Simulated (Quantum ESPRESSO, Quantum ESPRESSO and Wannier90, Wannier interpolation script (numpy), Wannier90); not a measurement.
# 1T OsFCl monolayer: spin Hall conductivity from Wannier functions

How well does 1T OsFCl monolayer turn a charge current into a spin current?

Calculated with Quantum ESPRESSO and Wannier90; PBE with U = 1.5 eV on Os, plane waves, spinors with spin–orbit coupling; Wannier interpolation.

## (1) The structure

The cell holds 3 atoms: 1 Os, 1 F and 1 Cl. Cell: a = 3.066 Å, b = 3.066 Å, c = 15.530 Å, α = 90.0°, β = 90.0°, γ = 120.0°. own sheet built from covalent radii, 13 A of vacuum; start for a relaxation. Vacuum lies along c.

 

## (2) Coarse relaxation

The built sheet is only a guess, so atoms and in-plane cell are relaxed first, cheaply: no spin–orbit coupling and a coarse mesh. The height of the cell is held.

relax.in reads:

```
&control
  calculation = 'vc-relax', prefix = 'w', outdir = './tmp', pseudo_dir = './pseudo', forc_conv_thr = 2e-03, etot_conv_thr = 1e-5, nstep = 45
/
&system
  ibrav = 0, nat = 3, ntyp = 3
  ecutwfc = 76
  occupations = 'smearing', smearing = 'fd', degauss = 0.003675
  nspin = 2
  starting_magnetization(1) = 0.188
/
&electrons
  conv_thr = 1e-09, mixing_beta = 0.4, electron_maxstep = 100
/
&ions
/
&cell
  cell_dofree = '2Dxy', press_conv_thr = 2.0
/
CELL_PARAMETERS angstrom
 3.0664200000 0.0000000000 0.0000000000
 -1.5332100000 2.6555980000 0.0000000000
 0.0000000000 0.0000000000 15.5300000000
ATOMIC_SPECIES
 Os 1.0 Os.upf
 F 1.0 F.upf
 Cl 1.0 Cl.upf
ATOMIC_POSITIONS crystal
 Os 0.0000000000 0.0000000000 0.5159245400
 F 0.3333333300 0.6666666700 0.5735180500
 Cl 0.6666666700 0.3333333300 0.4105574100
K_POINTS automatic
 6 6 1 0 0 0
HUBBARD ortho-atomic
 U Os-5d 1.5
```

Launch:

```bash
> OMP_NUM_THREADS=1 mpirun -n 4 pw.x -nk 4 -in relax.in > relax.out
```

Output:

```text
[excerpt: banner, timings and solver notes left out]
Program PWSCF v.7.5 starts
     bravais-lattice index     =            0
     lattice parameter (alat)  =       5.7947  a.u.
     unit-cell volume          =     853.4185 (a.u.)^3
     number of atoms/cell      =            3
     number of atomic types    =            3
     number of electrons       =        30.00
     number of Kohn-Sham states=           19
[...]
Called by h_psi:
                                        0.00s GPU  (    2617 calls)
     General routines
     Parallel routines
     Hubbard U routines
=------------------------------------------------------------------------------=
   JOB DONE.
=------------------------------------------------------------------------------=
=------------------------------------------------------------------------------=
   JOB DONE.
=------------------------------------------------------------------------------=
[key lines of the parts left out:]
!    total energy              =    -284.26769266 Ry
total magnetization       =     0.00 Bohr mag/cell
the Fermi energy is     0.4267 ev
convergence has been achieved in  13 iterations
```

It took 5.2 min on 4 MPI ranks of Arm Neoverse V1, shared host.

Over 15 geometries the lattice constant goes from 3.066 to 3.444 Å and the thickness between the outer atoms from 2.53 to 2.18 Å; the total force ends at 0.012 eV/Å.

## (3) Relaxation

A finer mesh and a tighter force limit carry the relaxation on; a new start also renews the basis for the changed cell.

relax.in reads:

```
&control
  calculation = 'vc-relax', prefix = 'w', outdir = './tmp', pseudo_dir = './pseudo', forc_conv_thr = 4e-04, etot_conv_thr = 1e-5, nstep = 45
/
&system
  ibrav = 0, nat = 3, ntyp = 3
  ecutwfc = 76
  occupations = 'smearing', smearing = 'fd', degauss = 0.003675
  nspin = 2
  starting_magnetization(1) = 0.188
/
&electrons
  conv_thr = 1e-09, mixing_beta = 0.4, electron_maxstep = 100
/
&ions
/
&cell
  cell_dofree = '2Dxy', press_conv_thr = 0.5
/
CELL_PARAMETERS angstrom
 3.4440707155 0.0000000000 0.0000000000
 -1.7220353577 2.9826527320 0.0000000000
 0.0000000000 0.0000000000 15.5300000000
ATOMIC_SPECIES
 Os 1.0 Os.upf
 F 1.0 F.upf
 Cl 1.0 Cl.upf
ATOMIC_POSITIONS crystal
 Os -0.0000000000 -0.0000000000 0.5009877659
 F 0.3333333333 0.6666666667 0.5696899079
 Cl 0.6666666667 0.3333333333 0.4293223262
K_POINTS automatic
 8 8 1 0 0 0
HUBBARD ortho-atomic
 U Os-5d 1.5
```

Output:

```text
[excerpt: banner, timings and solver notes left out]
[banner, memory and clock lines left out]
     bravais-lattice index     =            0
     lattice parameter (alat)  =       6.5084  a.u.
     unit-cell volume          =    1076.5713 (a.u.)^3
     number of atoms/cell      =            3
     number of atomic types    =            3
     number of electrons       =        30.00
[...]
total   stress  (Ry/bohr**3)                   (kbar)     P=       -0.12
   0.00000090  -0.00000000   0.00000000            0.13       -0.00        0.00
  -0.00000000   0.00000090   0.00000000           -0.00        0.13        0.00
   0.00000000   0.00000000  -0.00000419            0.00        0.00       -0.62
     XML data file, charge density, pseudopotentials, collected wavefunctions
                                        0.00s GPU  (    2119 calls)
     Hubbard U routines
     Hubbard U routines
[key lines of the parts left out:]
!    total energy              =    -284.26924219 Ry
total magnetization       =     0.00 Bohr mag/cell
the Fermi energy is     0.1992 ev
convergence has been achieved in  13 iterations
```

It took 5 min on 4 MPI ranks; 20 min of CPU time.

Over 10 geometries the lattice constant goes from 3.444 to 3.501 Å and the thickness between the outer atoms from 2.18 to 2.11 Å; the total force ends at 0.002 eV/Å.

## (4) SCF on spinors

Anomalous and spin Hall currents need spin–orbit coupling here, so the states are spinors from the start. The run fixes the density and the energy scale for the windows of the Wannier step. With the coupling on, the direction of the moments lowers the symmetry and decides which components may be finite.

Starting order: parallel moments, majority spin along (0.00, 0.00, 1.00).

scf.in reads:

```
&control
  calculation = 'scf', prefix = 'w', outdir = './tmp', pseudo_dir = './pseudo'
/
&system
  ibrav = 0, nat = 3, ntyp = 3
  ecutwfc = 57
  occupations = 'smearing', smearing = 'fd', degauss = 0.003675
  nbnd = 39
  noncolin = .true., lspinorb = .true.
  starting_magnetization(1) = 0.188, angle1(1) = 0.0000, angle2(1) = 0.0000
/
&electrons
  conv_thr = 1e-09, mixing_beta = 0.4, mixing_mode = 'plain', electron_maxstep = 100
/
CELL_PARAMETERS angstrom
 3.50056876 0.00000000 0.00000000
 -1.75028438 3.03158147 0.00000000
 0.00000000 0.00000000 15.53000000
ATOMIC_SPECIES
 Os 1.0 Os.upf
 F 1.0 F.upf
 Cl 1.0 Cl.upf
ATOMIC_POSITIONS crystal
 Os 0.00000000 0.00000000 0.50137769
 F 0.33333333 0.66666667 0.56737442
 Cl 0.66666667 0.33333333 0.43124789
K_POINTS automatic
 5 5 1 0 0 0
HUBBARD ortho-atomic
 U Os-5d 1.5
```

Launch:

```bash
> OMP_NUM_THREADS=1 mpirun -n 4 pw.x -nk 4 -in scf.in > scf.out
```

Output:

```text
[excerpt: banner, timings and solver notes left out]
[banner, memory and clock lines left out]
     bravais-lattice index     =            0
     lattice parameter (alat)  =       6.6151  a.u.
     unit-cell volume          =    1112.1821 (a.u.)^3
     number of atoms/cell      =            3
     number of atomic types    =            3
     number of electrons       =        30.00
     number of Kohn-Sham states=           39
     kinetic-energy cutoff     =      57.0000  Ry
     charge density cutoff     =     228.0000  Ry
     scf convergence threshold =      1.0E-09
     mixing beta               =       0.4000
     number of iterations used =            8  plain     mixing
     Exchange-correlation= PBE
                           (   1   4   3   4   0   0   0)
     Noncollinear calculation with spin-orbit
     Hubbard projectors: ortho-atomic
     Hubbard parameters of DFT+U (Dudarev formulation) in eV:
     U(Os-5d) =  1.5000
     Internal variables: lda_plus_u =T, lda_plus_u_kind = 0
     Internal variables: orbital_resolved =F, hub_pot_fix =F, apply_U = F
     celldm(1)=   6.615116  celldm(2)=   0.000000  celldm(3)=   0.000000
     celldm(4)=   0.000000  celldm(5)=   0.000000  celldm(6)=   0.000000
     crystal axes: (cart. coord. in units of alat)
               a(1) = (   1.000000   0.000000   0.000000 )
               a(2) = (  -0.500000   0.866025   0.000000 )
               a(3) = (   0.000000   0.000000   4.436422 )
     reciprocal axes: (cart. coord. in units 2 pi/alat)
               b(1) = (  1.000000  0.577350 -0.000000 )
               b(2) = (  0.000000  1.154701  0.000000 )
               b(3) = (  0.000000 -0.000000  0.225407 )
     PseudoPot. # 1 for Os read from file:
     ./pseudo/Os.upf
     Pseudo is Norm-conserving + core correction, Zval = 16.0
     Generated using ONCVPSP code by D. R. Hamann
     PseudoPot. # 2 for F  read from file:
     ./pseudo/F.upf
     Pseudo is Norm-conserving + core correction, Zval =  7.0
     Generated using ONCVPSP code by D. R. Hamann
     PseudoPot. # 3 for Cl read from file:
     ./pseudo/Cl.upf
     Pseudo is Norm-conserving + core correction, Zval =  7.0
     Generated using ONCVPSP code by D. R. Hamann
     atomic species   valence    mass     pseudopotential
     Os               16.00     1.00000     Os( 1.00)
     F                 7.00     1.00000     F ( 1.00)
[... cut ...]
          k = 0.2000 0.3464 0.0000 (  8086 PWs)   bands (ev):
   -85.5610 -85.5610 -54.0145 -54.0137 -42.0205 -42.0176 -41.7916 -41.7887
   -24.4947 -24.4718 -18.1471 -18.0726  -8.0515  -8.0113  -7.5709  -7.5187
    -7.1717  -7.1446  -6.3400  -6.2177  -6.2115  -6.1097  -5.1146  -5.0989
    -1.9699  -1.7746  -1.6072  -1.5125  -1.0761  -0.7731   1.2151   1.4524
     1.7901   2.2059   4.7204   4.8097   5.2696   5.2855   6.2175
          k = 0.2000 0.5774 0.0000 (  8100 PWs)   bands (ev):
   -85.5607 -85.5607 -54.0175 -54.0168 -42.0389 -42.0344 -41.7936 -41.7916
   -24.4664 -24.4413 -18.0005 -17.9224  -8.4104  -8.3358  -7.4962  -7.3730
    -7.0315  -6.9185  -6.3174  -6.2985  -5.9086  -5.8907  -5.5790  -5.5584
    -2.0004  -1.8209  -1.7598  -1.2933  -1.0413  -0.8863   1.1680   1.5170
     2.1053   2.3642   4.9659   5.0095   6.6091   6.6740   7.2392
          k =-0.2000 0.3464 0.0000 (  8086 PWs)   bands (ev):
   -85.5610 -85.5610 -54.0146 -54.0136 -42.0205 -42.0177 -41.7916 -41.7888
   -24.4947 -24.4718 -18.1471 -18.0726  -8.0517  -8.0112  -7.5706  -7.5189
    -7.1717  -7.1446  -6.3400  -6.2178  -6.2116  -6.1096  -5.1146  -5.0989
    -1.9702  -1.7748  -1.6072  -1.5122  -1.0759  -0.7729   1.2152   1.4518
     1.7898   2.2064   4.7203   4.8098   5.2695   5.2855   6.2151
          k =-0.2000 0.5774 0.0000 (  8100 PWs)   bands (ev):
   -85.5607 -85.5607 -54.0177 -54.0166 -42.0389 -42.0343 -41.7933 -41.7919
   -24.4663 -24.4413 -18.0005 -17.9225  -8.4103  -8.3359  -7.4962  -7.3730
    -7.0315  -6.9186  -6.3174  -6.2984  -5.9085  -5.8908  -5.5790  -5.5584
    -2.0008  -1.8207  -1.7597  -1.2930  -1.0410  -0.8863   1.1676   1.5163
     2.1056   2.3645   4.9658   5.0096   6.6091   6.6739   7.2392
     the Fermi energy is     0.2865 ev
!    total energy              =    -284.61164481 Ry
     estimated scf accuracy    <          3.1E-10 Ry
     smearing contrib. (-TS)   =      -0.00000000 Ry
     internal energy E=F+TS    =    -284.61164481 Ry
     The total energy is F=E-TS. E is the sum of the following terms:
     one-electron contribution =   -1030.74407682 Ry
     hartree contribution      =     517.00420121 Ry
     xc contribution           =     -61.43126100 Ry
     ewald contribution        =     290.49942439 Ry
     Hubbard energy            =       0.06006741 Ry
     total magnetization       =     0.00    -0.00     0.00 Bohr mag/cell
     absolute magnetization    =     0.00 Bohr mag/cell
     convergence has been achieved in  28 iterations
     XML data file, charge density, pseudopotentials, collected wavefunctions
                                        0.00s GPU  (     271 calls)
     Hubbard U routines
Note: The following floating-point exceptions are signalling: IEEE_UNDERFLOW_FLAG
Note: The following floating-point exceptions are signalling: IEEE_UNDERFLOW_FLAG
Note: The following floating-point exceptions are signalling: IEEE_UNDERFLOW_FLAG
Note: The following floating-point exceptions are signalling: IEEE_UNDERFLOW_FLAG
Note: The following floating-point exceptions are signalling: IEEE_UNDERFLOW_FLAG
Note: The following floating-point exceptions are signalling: IEEE_UNDERFLOW_FLAG
Note: The following floating-point exceptions are signalling: IEEE_UNDERFLOW_FLAG
```

Run time: 80 s. Hardware: 4 MPI ranks; 5.3 min of CPU time.

Numbers from this step:

| Quantity | Value |
| --- | --- |
| Fermi energy | 0.2865 eV |
| magnetization | 0, 0, 0 μB |
| absolute magnetization | 0 μB |

Spin moment in the sphere by atom:

```
atom  x (μB)  y (μB)  z (μB)    size
 Os1  0.0000  0.0000  0.0001  0.0001
  F2  0.0000  0.0000  0.0000  0.0000
 Cl3  0.0000  0.0000  0.0000  0.0000
```

The moments are lost.

## (5) States along a path

A path that lies mostly off the mesh serves as the test of the interpolation.

bands.in reads:

```
&control
  calculation = 'bands', prefix = 'w', outdir = './tmp', pseudo_dir = './pseudo', verbosity = 'low'
/
&system
  ibrav = 0, nat = 3, ntyp = 3
  ecutwfc = 57
  occupations = 'smearing', smearing = 'fd', degauss = 0.003675
  nbnd = 39
  noncolin = .true., lspinorb = .true.
  starting_magnetization(1) = 0.188, angle1(1) = 0.0000, angle2(1) = 0.0000
/
&electrons
  conv_thr = 1e-09, mixing_beta = 0.4, mixing_mode = 'plain', electron_maxstep = 100, diago_full_acc = .true.
/
CELL_PARAMETERS angstrom
 3.50056876 0.00000000 0.00000000
 -1.75028438 3.03158147 0.00000000
 0.00000000 0.00000000 15.53000000
ATOMIC_SPECIES
 Os 1.0 Os.upf
 F 1.0 F.upf
 Cl 1.0 Cl.upf
ATOMIC_POSITIONS crystal
 Os 0.00000000 0.00000000 0.50137769
 F 0.33333333 0.66666667 0.56737442
 Cl 0.66666667 0.33333333 0.43124789
K_POINTS crystal_b
4
 0.00000000 0.00000000 0.00000000 10
 0.50000000 0.00000000 0.00000000 10
 0.33333333 0.33333333 0.00000000 10
 0.00000000 0.00000000 0.00000000 10
HUBBARD ortho-atomic
 U Os-5d 1.5
```

Launch:

```bash
> OMP_NUM_THREADS=1 mpirun -n 4 pw.x -nk 4 -in bands.in > bands.out
```

Output:

```text
[excerpt: banner, timings and solver notes left out]
[banner, memory and clock lines left out]
     bravais-lattice index     =            0
     lattice parameter (alat)  =       6.6151  a.u.
     unit-cell volume          =    1112.1821 (a.u.)^3
     number of atoms/cell      =            3
     number of atomic types    =            3
     number of electrons       =        30.00
     number of Kohn-Sham states=           39
     kinetic-energy cutoff     =      57.0000  Ry
     charge density cutoff     =     228.0000  Ry
     Exchange-correlation= PBE
[...]
2.2296   2.2838   2.4334   2.5376   3.8509   3.8692   4.2234
          k = 0.0000 0.0000 0.0000 (  8009 PWs)   bands (ev):
   -85.5623 -85.5623 -54.0053 -54.0052 -41.9678 -41.9674 -41.7842 -41.7840
   -24.5813 -24.5813 -18.4600 -18.4600  -7.8175  -7.8174  -7.7883  -7.7879
    -7.6210  -7.6209  -5.3992  -5.3992  -5.2437  -5.2437  -5.1663  -5.1662
    -2.2985  -2.2982  -2.0940  -2.0930  -0.7463  -0.7459   2.1567   2.1569
     2.1971   2.1972   2.5056   2.5057   3.7622   3.7623   4.1448
     XML data file, pseudopotentials, collected wavefunctions
                                        0.00s GPU  (     621 calls)
     Hubbard U routines
     Hubbard U routines
```

Wall time 92 s (4 MPI ranks); 6.2 min of CPU time.

## (6) States on the Wannier mesh

This interface needs every point of a uniform mesh, without symmetry, and many empty states for the outer window.

nscf.in reads:

```
&control
  calculation = 'nscf', prefix = 'w', outdir = './tmp', pseudo_dir = './pseudo', verbosity = 'low'
/
&system
  ibrav = 0, nat = 3, ntyp = 3
  ecutwfc = 57
  occupations = 'smearing', smearing = 'fd', degauss = 0.003675
  nbnd = 102
  noncolin = .true., lspinorb = .true.
  starting_magnetization(1) = 0.188, angle1(1) = 0.0000, angle2(1) = 0.0000
  nosym = .true., noinv = .true.
/
&electrons
  conv_thr = 1e-09, mixing_beta = 0.4, mixing_mode = 'plain', electron_maxstep = 100, diago_full_acc = .true.
/
CELL_PARAMETERS angstrom
 3.50056876 0.00000000 0.00000000
 -1.75028438 3.03158147 0.00000000
 0.00000000 0.00000000 15.53000000
ATOMIC_SPECIES
 Os 1.0 Os.upf
 F 1.0 F.upf
 Cl 1.0 Cl.upf
ATOMIC_POSITIONS crystal
 Os 0.00000000 0.00000000 0.50137769
 F 0.33333333 0.66666667 0.56737442
 Cl 0.66666667 0.33333333 0.43124789
K_POINTS crystal
25
 0.0000000000 0.0000000000 0.0000000000 0.04000000
 0.0000000000 0.2000000000 0.0000000000 0.04000000
 0.0000000000 0.4000000000 0.0000000000 0.04000000
 ... (the rest of the uniform mesh)
HUBBARD ortho-atomic
 U Os-5d 1.5
```

Launch:

```bash
> OMP_NUM_THREADS=1 mpirun -n 4 pw.x -nk 4 -in nscf.in > nscf.out
```

Output:

```text
[excerpt: banner, timings and solver notes left out]
[banner, memory and clock lines left out]
     bravais-lattice index     =            0
     lattice parameter (alat)  =       6.6151  a.u.
     unit-cell volume          =    1112.1821 (a.u.)^3
     number of atoms/cell      =            3
     number of atomic types    =            3
     number of electrons       =        30.00
     number of Kohn-Sham states=          102
     kinetic-energy cutoff     =      57.0000  Ry
     charge density cutoff     =     228.0000  Ry
[...]
13.0589  13.0802  13.4430  13.4897  13.7554  13.7793  14.6455  14.7421
    14.9897  15.0482  15.4670  15.5972  15.9595  16.0226  16.2581  16.4115
    16.7780  16.8117  17.7929  17.8343  18.1160  18.2205  18.3892  18.4705
    18.9923  19.0405  19.1433  19.1665  20.2383  20.3683  20.7542  20.8423
    21.2980  21.3735  21.5918  21.6057  21.8935  21.9446
     the Fermi energy is     0.2864 ev
     (compare with:     0.2865 eV, computed in scf)
     XML data file, pseudopotentials, collected wavefunctions
                                        0.00s GPU  (     459 calls)
     Hubbard U routines
     Hubbard U routines
```

Elapsed: 4.6 min, on 4 MPI ranks; 18 min of CPU time.

## (7) The interface to Wannier90

Overlaps between neighbouring points give spreads and the position operator; the spin matrices serve the spin current.

pw2wan.in reads:

```
&inputpp
  outdir = './tmp', prefix = 'w', seedname = 'w'
  write_mmn = .true., write_amn = .true., write_spn = .true., spn_formatted = .true.
/
```

Launch:

```bash
> OMP_NUM_THREADS=1 mpirun -n 4 pw2wannier90.x -in pw2wan.in > pw2wannier90.out
```

Output:

```text
[excerpt: banner, timings and solver notes left out]
[banner, memory and clock lines left out]
     Reading nscf_save data
     ./tmp/w.save/
     IMPORTANT: XC functional enforced from input :
     Exchange-correlation= PBE
                           (   1   4   3   4   0   0   0)
     Any further DFT definition will be discarded
     Please, verify this is what you really want
     Check: negative core charge=   -0.000004
     Reading collected, re-writing distributed wavefunctions
      Spin CASE ( non-collinear )
  Wannier mode is: standalone
  -----------------
[...]
0.000000    0.000000    2.224333  0  1  1    1.000000
[... cut ...]
  *** Compute  A projections
  Number of local k points =       25
  AMN calculated
  ---------------
  *** Compute  M
  ---------------
  Number of local k points =       25
  MMN calculated
  ------------------
  *** Compute  Spin
  ------------------
  Number of local k points =       25
  SPIN calculated
  *** Orbital terms are not computed
  *** SHC terms are not computed
  ----------------
  *** Write bands
  ----------------
  *** Plot info is not printed
  *** Parity info is not printed
  ------------
  *** Stop pp
  ------------
     Internal routines:
     Internal routines:
```

Wall time 31 s (4 MPI ranks).

(Part 1 of 3 ends here.)

[Logs and program files are shortened in this print: banners, set-up blocks, solver, clock and traceback lines can be left out without a mark of their own.]

[Logs are printed without paths, hosts, clocks, repeated set-up lines and the standing remarks that a program may print on its own settings, such as how far it seeks lower states.]

[Hosts, paths, dates, database ids (printed as entryN), source tags and the programs' standing remarks are cut or masked in the printed files.]

[Where a cell is said to come from a database of computed structures, the database is the Materials Project.]

[Lattice constants of own cells that a recipe calls measured were typed without a cited source.]
